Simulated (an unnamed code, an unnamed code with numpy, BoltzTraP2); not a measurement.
# Strain and the band edges of K3TeCl (invented, antiperovskite type), part 2 of 2

Wanted: volume and shear deformation potentials of K3TeCl (invented, antiperovskite type), with elastic constants from the same runs. The cell was relaxed beforehand at this level; its volume lies 23.0 % under that of the starting entry.

unnamed code; DFT PBE, scalar-relativistic, plane waves, PAW.

So far. Step 6 (Strained cell: along z, +0.5 %): At this level the gap is 1.99 eV on the k-mesh of the self-consistent run, which can miss the band edges. Step 7 (Strained cell: along z, -0.5 %): The run ends at a pressure of 0.04 GPa.

**8. Strained cell: shear along [111], +0.5 % (continued)**

From the run's Fermi level; bands 1 to 25 are filled. Levels at the listed points:

| k1 | k2 | k3 | band 23 (eV) | band 24 (eV) | band 25 (eV) | band 26 (eV) | band 27 (eV) | band 28 (eV) |
| --- | --- | --- | --- | --- | --- | --- | --- | --- |
| 0 | 0 | 0 | -1.011 | -0.9971 | -0.9971 | 0.997 | 3.087 | 3.087 |
| 0 | 0 | 0 | -1.011 | -0.9971 | -0.9971 | 0.997 | 3.087 | 3.087 |

The run ends at a pressure of 0.00 GPa.

**9. Strained cell: shear along [111], -0.5 %**

The opposite sign, so that central differences cancel the even orders.

The cell differs from the one that the last finished run ended in (α 89.4 → 90.6°, β 89.4 → 90.6°, γ 89.4 → 90.6°).

input.yaml

```yaml
crystal:
  lattice:
    - [6.582307657, -0.0329115383, -0.0329115383]
    - [-0.0329115383, 6.582307657, -0.0329115383]
    - [-0.0329115383, -0.0329115383, 6.582307657]
  atoms:
    - { symbol: Cl, position: [0.0, 0.0, 0.0] }
    - { symbol: Te, position: [0.5, 0.5, 0.5] }
    - { symbol: K, position: [0.5, 0.5, 0.0] }
    - { symbol: K, position: [0.5, 0.0, 0.5] }
    - { symbol: K, position: [0.0, 0.5, 0.5] }
kpoints:
  mp_grid: { grid: [4, 4, 4] }
hamiltonian:
  xc: pbe
scf:
  occupations: { method: gaussian, width: 0.01 }
  n_extra_bands: 9
output:
  forces: true
  stress: true
  eigenvalues: true
  eigenstates: { kpoints: [[0.0, 0.0, 0.0], [0.0, 0.0, 0.0]] }
  write_potential: true
  volumetric_format: npy
```

Run with:

```sh
> dft run input.yaml --threads 4 --pin off --max-ram 9216MiB --backend cpu --events-out ev --progress --plain --runs-dir out
```

Numbers of over 12 decimals in the logs are rounded to 6 here.

Output:

```text
[...]
Crystal: 5 atoms, lattice volume = 285.169 Å³
Basis set: ecut = 420 eV, 5563 PW (Γ), exchange–correlation on 90×90×90 points (8 copies of the dense FFT grid, shifted against one another)
Bands: 34, of which v1, the nominal top of the filled ones, is band 25 counted from 1 (24 counted from 0)
Symmetry: 12 space group operations
[...]
k-points: 13 of 64
[...]
k-point 0: bands = [... 21 lower, -0.3745, 0.5541, 0.5541, 0.5684, 2.5575, 4.6474, 4.6474, 5.1873, ... 5 higher]
  k-point 1: bands = [... 21 lower, -0.3686, 0.2079, 0.5233, 0.5316, 2.9674, 4.6248, 4.9076, 5.2558, ... 5 higher]
  k-point 2: bands = [... 21 lower, -0.3625, -0.0876, 0.4926, 0.4996, 3.7352, 3.9598, 5.3213, 5.3533, ... 5 higher]
  k-point 12: bands = [... 21 lower, -0.4058, -0.1319, -0.1319, -0.1046, 4.9247, 4.9247, 4.9917, 5.2351, ... 5 higher]
[key lines of the parts left out:]
SCF converged after 7 iterations
Free energy (F): -12678.323209 eV
Fermi energy:    1.562976 eV
P = ⅓ Tr σ = -0.0005 GPa (-0.005 kbar)
```

Elapsed: 1.6 s, on 4 threads of Intel Xeon 6975P-C (Granite Rapids), shared host; peak memory 0.63 GiB.

From the run's Fermi level; bands 1 to 25 are filled. Levels at the listed points:

| k1 | k2 | k3 | band 23 (eV) | band 24 (eV) | band 25 (eV) | band 26 (eV) | band 27 (eV) | band 28 (eV) |
| --- | --- | --- | --- | --- | --- | --- | --- | --- |
| 0 | 0 | 0 | -1.009 | -1.009 | -0.9946 | 0.9946 | 3.084 | 3.084 |
| 0 | 0 | 0 | -1.009 | -1.009 | -0.9946 | 0.9946 | 3.084 | 3.084 |

The run ends at a pressure of 0.00 GPa.

**10. Deformation potentials**

Levels of different cells share no zero. Differences between bands need none; single edges are taken against the potential at the nuclei and a deep semicore band.

This step: DFT PBE, scalar-relativistic, plane waves, PAW (unnamed code with numpy post-processing).

Numbers from this step:

| Item | Value |
| --- | --- |
| bulk modulus | 8.5 GPa |
| conduction volume potential | -0.265 eV, from the deepest semicore band |
| valence volume potential | -0.123 eV, from the deepest semicore band |
| C11 | 23.8 GPa |
| C12 | 0.9 GPa |
| C44 | 1.6 GPa |
| shear deformation potential b | -0.786 eV (Bir-Pikus, valence band at Γ) |
| shear deformation potential d | -0.539 eV (Bir-Pikus, valence band at Γ) |
| effective acoustic potentials | 0.26, 1.49 eV, electrons and holes, as the scattering model takes them: the volume part, with a shear part where a uniaxial potential or b and d were obtained; below cubic symmetry the r.m.s. over the strain directions that were run, each counted once |
| volume deformation potential of the gap | -0.141 eV, dE_gap/dlnV |
| pressure coefficient of the gap | 16.6 meV/GPa |

Central differences at +-0.005; hydro per unit volume strain; trig: xy = yz = xz; mean over a degenerate set; potential at the nuclei: smooth potential under a Gaussian of 0.2 Å, mean over atoms; neither reference gives absolute potentials. Deformation, by row:

| strain | band | point | kx (Å⁻¹) | ky (Å⁻¹) | kz (Å⁻¹) | dE/d(strain), from the electrostatic potential at the nuclei (eV) | the same from the deepest semicore band (eV) | lowest branch less the mean (eV) | highest branch less the mean (eV) |
| --- | --- | --- | --- | --- | --- | --- | --- | --- | --- |
| hydro | conduction | Γ | 0 | 0 | 0 | 0.448 | -0.265 | - | - |
| hydro | valence | Γ | 0 | 0 | 0 | 0.589 | -0.123 | 0 | 0 |
| zz | conduction | Γ | 0 | 0 | 0 | 0.447 | -0.264 | - | - |
| zz | valence | Γ | 0 | 0 | 0 | 0.588 | -0.123 | -1.573 | 0.786 |
| trig | conduction | Γ | 0 | 0 | 0 | 0.001 | 0 | - | - |
| trig | valence | Γ | 0 | 0 | 0 | -0.002 | -0.002 | -1.868 | 0.934 |

One per cent more volume, by uniform scaling, moves the gap of 2.00 eV by -1 meV.

**11. What came out**

| Item | Value |
| --- | --- |
| bulk modulus | 8.5 GPa |
| conduction volume potential | -0.265 eV, from the deepest semicore band |
| valence volume potential | -0.123 eV, from the deepest semicore band |
| C11 | 23.8 GPa |
| C12 | 0.9 GPa |
| C44 | 1.6 GPa |
| shear deformation potential b | -0.786 eV (Bir-Pikus, valence band at Γ) |
| shear deformation potential d | -0.539 eV (Bir-Pikus, valence band at Γ) |
| effective acoustic potentials | 0.26, 1.49 eV, electrons and holes, as the scattering model takes them: the volume part, with a shear part where a uniaxial potential or b and d were obtained; below cubic symmetry the r.m.s. over the strain directions that were run, each counted once |
| volume deformation potential of the gap | -0.141 eV, dE_gap/dlnV |
| pressure coefficient of the gap | 16.6 meV/GPa |

In words: The gap changes by -0.14 eV per unit of uniform volume strain, and by 17 meV per GPa of hydrostatic pressure. The gap hardly moves with uniform scaling of the cell. Differences between bands need no reference. Shifts of a single edge depend on the reference, and neither one used here is absolute. Spin–orbit coupling is left out, which can shift and split bands of the heavier elements. The structure was built on a prototype and is not known to exist; its stability against other structures was not tested. A zone-centre mode is imaginary: this structure is unstable and would distort.

[Launcher and loader lines and one remark on files are left out of these logs.]

[Logs are printed without paths, hosts, clocks, repeated set-up lines and the standing remarks that a program may print on its own settings, such as how far it seeks lower states.]

[Hosts, paths, dates, database ids (printed as entryN), source tags and the programs' standing remarks are cut or masked in the printed files.]
